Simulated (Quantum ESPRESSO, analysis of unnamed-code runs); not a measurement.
# Vibrations at V_B-H1 in BP (F-43m) from displaced atoms (Quantum ESPRESSO)

Aim: the highest vibrational modes at V_B-H1 in BP (F-43m), charge −2, from forces under small displacements. Model: a cell of 64 host atoms with 1 B taken out and 1 H put in.

Main program and level: Quantum ESPRESSO 7.5; Quantum ESPRESSO plane-wave DFT, PBE, GBRV 1.5 PBE potentials; relaxation and finite-displacement force constants of a defect supercell.

**1. The structure**

The cell holds 64 atoms: 31 B, 32 P and 1 H. Its edges and angles: a = 9.093 Å, b = 9.093 Å, c = 9.093 Å, α = 90.0°, β = 90.0°, γ = 90.0°. It derives from BP. Nearest the centre at fractional (0.500, 0.500, 0.500): H64 at 0.52 Å, P53 at 1.96 Å, P31 at 1.97 Å, P8 at 1.97 Å, P46 at 1.97 Å, B28 at 3.20 Å, B12 at 3.21 Å, B59 at 3.21 Å. The cell carries charge −2.

The host's cell was relaxed beforehand at this level; the supercell's shortest repeat is 9.1 Å, and it is sampled at the zone centre.

**2. Relaxation**

Harmonic modes want a structure without forces; the start is slightly displaced and has no symmetry.

The input, pw.in:

```
&CONTROL
  calculation = 'relax'
  prefix = 'pwscf'
  outdir = './tmp'
  pseudo_dir = './pseudo'
  tprnfor = .true.
  disk_io = 'low'
  nstep = 90
  forc_conv_thr = 0.00047
  etot_conv_thr = 0.0001
/
&SYSTEM
  ibrav = 0
  nat = 64
  ntyp = 3
  ecutwfc = 45
  ecutrho = 360
  nbnd = 136
  occupations = 'smearing'
  smearing = 'fd'
  degauss = 0.00073499
  tot_charge = -2
  nosym = .true.
/
&ELECTRONS
  conv_thr = 6d-08
  electron_maxstep = 100
  mixing_beta = 0.5
/
&IONS
  ion_dynamics = 'bfgs'
/
ATOMIC_SPECIES
B     10.8100 b_pbe_v1.4.uspp.F.UPF
P     30.9738 p_pbe_v1.5.uspp.F.UPF
H      1.0080 h_pbe_v1.4.uspp.F.UPF
CELL_PARAMETERS bohr
  17.1841438698    0.0000000000    0.0000000000
   0.0000000000    0.0000000000  -17.1841438698
   0.0000000000   17.1841438698    0.0000000000
ATOMIC_POSITIONS bohr
B     -0.0349773130   -0.0524871335    0.0139128553
B      0.0394140862    4.2974241426   -4.2666645663
B      4.3051068071    4.2645521904   -0.0446620347
B      4.2747225032   -0.0428263712   -4.2849535004
P      2.1300117446    6.4245263974   -2.1571029755
P      2.1376798996    2.1277646507   -6.4025556155
P      6.4359979780    2.1344911976   -2.1039029631
P      6.4608046448    6.4657272474   -6.4149060078
B      0.0112275902    8.5978308820   -0.0120943831
B     -0.0408705515   12.9093113110   -4.2363746465
B      4.2818953950   12.8808310120    0.0341137338
B      4.3231241423    8.5663338625   -4.2864020544
P      2.1836018264   15.1017478218   -2.1443140218
P      2.1649890669   10.7276463930   -6.3669514384
P      6.4417340916   10.7276349155   -2.1778981333
P      6.4276688319   15.0234084187   -6.4549429884
B      0.0156387973    0.0107391133   -8.6129488455
B      0.0554854081    4.3323066102  -12.8740203830
B      4.2714618169    4.2897403277   -8.6331915706
B      4.2382415282   -0.0093861622  -12.8778059291
P      2.1038420624    6.4072277489  -10.7507460567
P      2.1801016185    2.1007357520  -15.0042041578
P      6.4477038182    2.1278780927  -10.7386263867
P      6.4628509283    6.3798751855  -15.0357152272
B     -0.0205590013    8.6105853457   -8.5702858080
B      0.0359769965   12.9118784745  -12.8733848655
B      4.3152292841   12.8978102998   -8.5666295172
B      4.3180562197    8.5669462783  -12.8824029512
P      2.1100548389   15.0104272291  -10.7080158692
P      2.1297251533   10.7581998004  -15.0832871216
P      6.4961708752   10.7865319945  -10.7335454056
P      6.4853746108   14.9827507700  -15.0707706297
B      8.5954706348    0.0133539515    0.0159353420
B      8.5804543363    4.3092332370   -4.2705028326
B     12.8953887674    4.2995370329   -0.0245291475
B     12.8812106752   -0.0129624941   -4.2964898900
P     10.7577202347    6.4520379116   -2.1386459421
P     10.7719030398    2.1212748413   -6.4707513408
P     15.0067703365    2.1168838193   -2.1776703572
P     15.0487168349    6.4651322465   -6.4758902680
B      8.5759605853    8.6032786772    0.0204955087
B      8.5956884470   12.8923523956   -4.3105620308
B     12.8713384162   12.8155063849   -0.0087295422
B     12.8618882099    8.5856903063   -4.2369003083
P     10.7510488735   15.0568671784   -2.1281410098
P     10.7465939104   10.7248803790   -6.4380763074
P     15.0142008085   10.7387284503   -2.2061510132
P     15.0238259442   15.0480666388   -6.4953856294
B      8.5347544920    0.0009137711   -8.5949460114
B      8.5563369640    4.2588440660  -12.8866893903
B     12.9022971384    4.3027831408   -8.6388695708
B     12.9288008252   -0.0021453111  -12.9093616324
P     10.7496103277    6.4729638234  -10.7359480979
P     10.7461818360    2.1277909943  -15.0168650396
P     15.0014357733    2.1523755143  -10.7336807170
P     15.0186201037    6.4272931032  -15.0448975742
B      8.5439272841   12.8696732472  -12.8998809330
B     12.9125663747   12.8830867530   -8.6057897075
B     12.9272027215    8.5724249977  -12.8359054382
P     10.7244962415   15.0044295151  -10.7544313541
P     10.7424292288   10.7293351702  -15.0088749051
P     15.0205574292   10.7591976546  -10.7512287707
P     15.0388617043   15.0312226390  -15.0866496187
H      8.0528494883    7.9945223777   -8.0127658176
K_POINTS gamma
```

Command:

```bash
OMP_NUM_THREADS=1 mpirun -n 4 pw.x -in pw.in > pw.out
```

The program printed:

```text
[shortened: banners, details of potentials and solvers, and blank lines are left out]
     gamma-point specific algorithms are used
     bravais-lattice index     =            0
     lattice parameter (alat)  =      17.1841  a.u.
     unit-cell volume          =    5074.3883 (a.u.)^3
     number of atoms/cell      =           64
     number of atomic types    =            3
     number of electrons       =       256.00
     number of Kohn-Sham states=          136
     kinetic-energy cutoff     =      45.0000  Ry
     charge density cutoff     =     360.0000  Ry
     scf convergence threshold =      6.0E-08
     mixing beta               =       0.5000
     number of iterations used =            8  plain     mixing
     energy convergence thresh.=      1.0E-04
     force convergence thresh. =      4.7E-04
     Exchange-correlation=  SLA  PW   PBX  PBC
                           (   1   4   3   4   0   0   0)
     nstep                     =           90
     crystal axes: (cart. coord. in units of alat)
               a(1) = (   1.000000   0.000000   0.000000 )
               a(2) = (   0.000000   0.000000  -1.000000 )
               a(3) = (   0.000000   1.000000   0.000000 )
     PseudoPot. # 1 for B  read from file:
     b_pbe_v1.4.uspp.F.UPF
     Pseudo is Ultrasoft + core correction, Zval =  3.0
     PseudoPot. # 2 for P  read from file:
     p_pbe_v1.5.uspp.F.UPF
     Pseudo is Ultrasoft + core correction, Zval =  5.0
[...]
PseudoPot. # 3 for H  read from file:
     h_pbe_v1.4.uspp.F.UPF
     Pseudo is Ultrasoft, Zval =  1.0
     atomic species   valence    mass     pseudopotential
     B                 3.00    10.81000     B ( 1.00)
     P                 5.00    30.97380     P ( 1.00)
     H                 1.00     1.00800     H ( 1.00)
     No symmetry found
     site n.     atom                  positions (alat units)
         1        B      tau(   1) = (  -0.0020354  -0.0030544   0.0008096  )
         2        B      tau(   2) = (   0.0022936   0.2500808  -0.2482908  )
         3        B      tau(   3) = (   0.2505279   0.2481679  -0.0025990  )
         4        B      tau(   4) = (   0.2487597  -0.0024922  -0.2493551  )
[...]
number of k points=     1  Fermi-Dirac smearing, width (Ry)=  0.0007
                       cart. coord. in units 2pi/alat
        k(    1) = (   0.0000000   0.0000000   0.0000000), wk =   2.0000000
     Dense  grid:   292458 G-vectors     FFT dimensions: ( 108, 108, 108)
     Smooth grid:   103387 G-vectors     FFT dimensions: (  75,  75,  75)
     starting charge     253.9861, renormalised to     256.0000
     Self-consistent Calculation
     iteration #  1     ecut=    45.00 Ry     beta= 0.50
     total energy              =    -695.16071859 Ry
     estimated scf accuracy    <       4.66421815 Ry
     iteration #  2     ecut=    45.00 Ry     beta= 0.50
     total energy              =    -695.57527911 Ry
     estimated scf accuracy    <       0.54914192 Ry
     iteration #  3     ecut=    45.00 Ry     beta= 0.50
     total energy              =    -695.63565298 Ry
     estimated scf accuracy    <       0.50752499 Ry
[...]
estimated scf accuracy    <       0.00000191 Ry
[... 107 further cycles ...]
     iteration #  5     ecut=    45.00 Ry     beta= 0.50
     total energy              =    -695.76134657 Ry
     estimated scf accuracy    <       0.00000001 Ry
     iteration #  6     ecut=    45.00 Ry     beta= 0.50
     total energy              =    -695.76134657 Ry
     estimated scf accuracy    <          3.4E-09 Ry
     iteration #  7     ecut=    45.00 Ry     beta= 0.50
     End of self-consistent calculation
          k = 0.0000 0.0000 0.0000 ( 12863 PWs)   bands (ev):
    -6.3979  -5.0155  -4.9868  -4.9868  -4.8906  -4.8904  -4.7242  -3.7297
    -3.6704  -3.6697  -3.6359  -3.6355  -3.6226  -3.5941  -3.5682  -3.5671
    -3.4834  -3.4822  -3.3535  -3.1339  -2.9423  -2.9412  -2.4604  -1.6118
    -1.6113  -1.5662  -1.3382  -1.3295  -1.3290  -1.2148  -0.8497  -0.8493
[...]
the Fermi energy is    10.1444 ev
!    total energy              =    -695.76134657 Ry
     estimated scf accuracy    <          5.7E-10 Ry
     smearing contrib. (-TS)   =      -0.00000000 Ry
     internal energy E=F+TS    =    -695.76134657 Ry
     The total energy is F=E-TS. E is the sum of the following terms:
     one-electron contribution =     209.64155615 Ry
     hartree contribution      =      43.07064416 Ry
     xc contribution           =    -287.26167331 Ry
     ewald contribution        =    -661.21187357 Ry
     convergence has been achieved in   7 iterations
     Forces acting on atoms (cartesian axes, Ry/au):
     atom    1 type  1   force =    -0.00012335    0.00002587   -0.00018857
     atom    2 type  1   force =    -0.00039895    0.00023810    0.00004609
     atom    3 type  1   force =     0.00008967    0.00014094    0.00028433
     atom    4 type  1   force =     0.00016463   -0.00035710   -0.00017494
[...]
Total force =     0.002237     Total SCF correction =     0.000054
     Energy error            =      1.1E-05 Ry
     Gradient error          =      5.4E-04 Ry/Bohr
     number of scf cycles    =  14
     number of bfgs steps    =  13
     energy             old  =    -695.7613353339 Ry
     energy             new  =    -695.7613465703 Ry
     CASE: energy            _new < energy            _old
     new trust radius        =       0.0027166902 bohr
     new conv_thr            =       0.0000000006 Ry
ATOMIC_POSITIONS (bohr)
B               -0.0024953670       -0.0085494719        0.0033431686
B               -0.0041874864        4.2976872781       -4.3029088330
B                4.3028229507        4.2984810171        0.0063318015
B                4.3029098125       -0.0128558170       -4.3021701825
[...]
Self-consistent Calculation
     iteration #  1     ecut=    45.00 Ry     beta= 0.50
     total energy              =    -695.76135298 Ry
     estimated scf accuracy    <       0.00000313 Ry
     iteration #  2     ecut=    45.00 Ry     beta= 0.50
     total energy              =    -695.76135326 Ry
     estimated scf accuracy    <       0.00000109 Ry
     iteration #  3     ecut=    45.00 Ry     beta= 0.50
     total energy              =    -695.76135349 Ry
     estimated scf accuracy    <       0.00000047 Ry
[...]
estimated scf accuracy    <       0.00000003 Ry
     iteration #  5     ecut=    45.00 Ry     beta= 0.50
     total energy              =    -695.76135360 Ry
     estimated scf accuracy    <          8.4E-09 Ry
     iteration #  6     ecut=    45.00 Ry     beta= 0.50
     total energy              =    -695.76135360 Ry
     estimated scf accuracy    <          2.6E-09 Ry
     iteration #  7     ecut=    45.00 Ry     beta= 0.50
     End of self-consistent calculation
          k = 0.0000 0.0000 0.0000 ( 12863 PWs)   bands (ev):
    -6.3976  -5.0151  -4.9868  -4.9864  -4.8907  -4.8904  -4.7238  -3.7296
    -3.6698  -3.6698  -3.6356  -3.6352  -3.6227  -3.5939  -3.5681  -3.5672
    -3.4833  -3.4820  -3.3528  -3.1338  -2.9423  -2.9416  -2.4609  -1.6112
    -1.6109  -1.5659  -1.3384  -1.3293  -1.3288  -1.2150  -0.8498  -0.8494
[...]
the Fermi energy is    10.1448 ev
!    total energy              =    -695.76135360 Ry
     estimated scf accuracy    <          3.3E-10 Ry
     smearing contrib. (-TS)   =      -0.00000000 Ry
     internal energy E=F+TS    =    -695.76135360 Ry
     The total energy is F=E-TS. E is the sum of the following terms:
     one-electron contribution =     209.65889082 Ry
     hartree contribution      =      43.06264339 Ry
     xc contribution           =    -287.26127144 Ry
     ewald contribution        =    -661.22161637 Ry
     convergence has been achieved in   7 iterations
     Forces acting on atoms (cartesian axes, Ry/au):
     atom    1 type  1   force =    -0.00002040    0.00007293   -0.00007095
     atom    2 type  1   force =    -0.00015633    0.00015461    0.00001532
     atom    3 type  1   force =    -0.00000955    0.00010405    0.00011746
     atom    4 type  1   force =     0.00011898   -0.00017162   -0.00016094
[...]
Total force =     0.001566     Total SCF correction =     0.000043
     Energy error            =      7.0E-06 Ry
     Gradient error          =      3.7E-04 Ry/Bohr
     bfgs converged in  15 scf cycles and  14 bfgs steps
     (criteria: energy <  1.0E-04 Ry, force <  4.7E-04 Ry/Bohr)
     End of BFGS Geometry Optimization
     Final energy             =    -695.7613535997 Ry
Begin final coordinates
ATOMIC_POSITIONS (bohr)
B               -0.0024953670       -0.0085494719        0.0033431686
B               -0.0041874864        4.2976872781       -4.3029088330
B                4.3028229507        4.2984810171        0.0063318015
B                4.3029098125       -0.0128558170       -4.3021701825
[...]
End final coordinates
   JOB DONE.
```

The job ended after 7.2 min (4 MPI ranks of Arm Neoverse V1, shared host; peak memory 1.7 GiB).

Step by step:

```
step  energy less that of the first step (eV)
   0                                   0.0000
   1                                  -0.4153
   2                                  -0.5379
   3                                  -0.5689
   4                                  -0.5931
   5                                  -0.6146
   6                                  -0.6220
   7                                  -0.6251
   8                                  -0.6276
   9                                  -0.6285
  10                                  -0.6290
  11                                  -0.6293
  12                                  -0.6296
  13                                  -0.6297
  14                                  -0.6298
```

The atoms that moved most (Å):

```csv
atom,dx,dy,dz,length
H64,-0.082,-0.090,0.082,0.147
P8,-0.073,-0.082,0.051,0.121
P31,-0.063,0.005,-0.036,0.073
P53,0.022,-0.046,-0.029,0.059
P46,0.027,0.036,0.029,0.054
P14,-0.002,0.009,-0.051,0.052
B50,0.045,0.011,-0.013,0.048
P13,-0.018,-0.042,-0.003,0.045
```

First to last step the energy falls by 0.630 eV; the largest move, 0.15 Å, is that of H64.

**3. Displaced atoms**

Forces at +u and −u give one row of force constants by a central difference; the threshold is tighter, since small differences of forces are read.

5 atoms, the light atom and those nearest to it (P8, P31, P46, P53 and H64) are moved by ±0.015 Å along x, y and z, one at a time: 30 runs. The first:

The input, pw.in:

```
&CONTROL
  calculation = 'scf'
  prefix = 'pwscf'
  outdir = './tmp'
  pseudo_dir = './pseudo'
  tprnfor = .true.
  disk_io = 'low'
/
&SYSTEM
  ibrav = 0
  nat = 64
  ntyp = 3
  ecutwfc = 45
  ecutrho = 360
  nbnd = 136
  occupations = 'smearing'
  smearing = 'fd'
  degauss = 0.00073499
  tot_charge = -2
  nosym = .true.
/
&ELECTRONS
  conv_thr = 1d-09
  electron_maxstep = 100
  mixing_beta = 0.5
  startingpot = 'file'
  startingwfc = 'file'
/
ATOMIC_SPECIES
B     10.8100 b_pbe_v1.4.uspp.F.UPF
P     30.9738 p_pbe_v1.5.uspp.F.UPF
H      1.0080 h_pbe_v1.4.uspp.F.UPF
CELL_PARAMETERS bohr
  17.1841438698    0.0000000000    0.0000000000
   0.0000000000    0.0000000000  -17.1841438698
   0.0000000000   17.1841438698    0.0000000000
ATOMIC_POSITIONS bohr
B     -0.0024953670   -0.0085494719    0.0033431686
B     -0.0041874864    4.2976872781   -4.3029088330
[... 5 atom lines left out ...]
P      6.3519913925    6.3103784468   -6.3182693542
[... 22 atom lines left out ...]
P      6.3766103980   10.7966424245  -10.8019064476
[... 14 atom lines left out ...]
P     10.7979643605   10.7922574228   -6.3828895830
[... 6 atom lines left out ...]
P     10.7907776263    6.3859074901  -10.7904259926
[... 3 atom lines left out ...]
B      8.5463649383   12.8987228005  -12.9039847632
[... 6 atom lines left out ...]
H      7.8976323019    7.8239485056   -7.8586454264
K_POINTS gamma
```

The program printed:

```text
[shortened: banners, details of potentials and solvers, and blank lines are left out]
[banner, memory and clock lines left out]
     gamma-point specific algorithms are used
     bravais-lattice index     =            0
     lattice parameter (alat)  =      17.1841  a.u.
     unit-cell volume          =    5074.3883 (a.u.)^3
     number of atoms/cell      =           64
     number of atomic types    =            3
     number of electrons       =       256.00
     number of Kohn-Sham states=          136
     kinetic-energy cutoff     =      45.0000  Ry
     charge density cutoff     =     360.0000  Ry
     scf convergence threshold =      1.0E-09
     mixing beta               =       0.5000
     number of iterations used =            8  plain     mixing
     Exchange-correlation=  SLA  PW   PBX  PBC
                           (   1   4   3   4   0   0   0)
     crystal axes: (cart. coord. in units of alat)
               a(1) = (   1.000000   0.000000   0.000000 )
[...]
The initial density is read from file :
     ./tmp/pwscf.save/charge-density
     Self-consistent Calculation
     iteration #  1     ecut=    45.00 Ry     beta= 0.50
     total energy              =    -695.75909936 Ry
     estimated scf accuracy    <       0.00595145 Ry
     iteration #  2     ecut=    45.00 Ry     beta= 0.50
[...]
total energy              =    -695.76113753 Ry
     estimated scf accuracy    <          3.8E-09 Ry
     iteration # 11     ecut=    45.00 Ry     beta= 0.50
[...]
k = 0.0000 0.0000 0.0000 ( 12863 PWs)   bands (ev):
    -6.3970  -5.0131  -4.9862  -4.9859  -4.8907  -4.8898  -4.7247  -3.7279
[...]
the Fermi energy is    10.1437 ev
!    total energy              =    -695.76113753 Ry
     estimated scf accuracy    <          6.2E-10 Ry
[...]
convergence has been achieved in  11 iterations
     Forces acting on atoms (cartesian axes, Ry/au):
     atom    1 type  1   force =    -0.00006118    0.00011202   -0.00010999
[...]
Total force =     0.018012     Total SCF correction =     0.000065
```

It took 32 s on 4 MPI ranks; peak memory 1.5 GiB.

Force on H64 when it is itself moved (eV/Å):

| move | Fx | Fy | Fz |
| --- | --- | --- | --- |
| −x | 0.1017 | 0.0896 | -0.0933 |
| +x | -0.0950 | -0.0886 | 0.0830 |
| −y | 0.0930 | 0.0954 | -0.0949 |
| +y | -0.0852 | -0.0965 | 0.0853 |
| −z | -0.0841 | -0.0898 | 0.0925 |
| +z | 0.0922 | 0.0904 | -0.1009 |

The 30 runs took 16 min together.

**4. The modes**

The force constants among the moved atoms are symmetrised, corrected on the diagonal by the sum over all atoms, weighted by the masses and diagonalised.

Frequencies (cm⁻¹): 106, 163, 267, 309, 332, 351, 400, 403, 405, 413, 414, 418, 496, 518, 2262.

The highest, neighbours within 1.3 cm⁻¹ together:

```
mode (cm⁻¹)  modes  mostly on  share
       2262      1        H64   0.97
        518      1         P8   0.53
        496      1         P8   0.70
        418      1  3 P atoms   1.00
        414      2  3 P atoms   1.00
        404      2  3 P atoms   0.99
        400      1  3 P atoms   1.00
        351      1         P8   0.48
```

With one mass changed (modes that lie mostly on that atom and can be followed):

```csv
atom,new mass (u),mode (cm⁻¹),with the new mass (cm⁻¹),old over new
H64,2.014,2262,1626,1.390
```

**5. Results**

* atoms displaced: 5
* highest modes: 2262, 518, 496, 418 cm⁻¹
* highest mode lies on: H64, share 0.97

**Reading.** The highest mode lies at 2262 cm⁻¹, with a share of 0.97 on H64. In the relaxed cell the nearest neighbours of H64 are P8 at 1.41 Å, P53 at 2.31 Å and P46 at 2.33 Å. A mass of 2.01 u on H64 moves the 2262 cm⁻¹ mode to 1626 cm⁻¹, a ratio of 1.390 against 1.414 for the atom alone on a fixed wall. The host's spectrum isn't part of this session; modes inside it are discrete here only because the other atoms are held. The runs told in this session's steps took 24 min of wall time together, on 4 MPI ranks. Limits: harmonic modes at zero temperature, one cell at the zone centre, and PBE's own bond lengths, which move frequencies by a few per cent; hydrogen in a bridge or a short hydrogen bond is strongly anharmonic, and modes on the outer displaced atoms depend on the cut.

[Logs are printed without paths, hosts, clocks, repeated set-up lines and the standing remarks that a program may print on its own settings, such as how far it seeks lower states.]

[Hosts, paths, dates, database ids (printed as entryN), source tags and the programs' standing remarks are cut or masked in the printed files.]
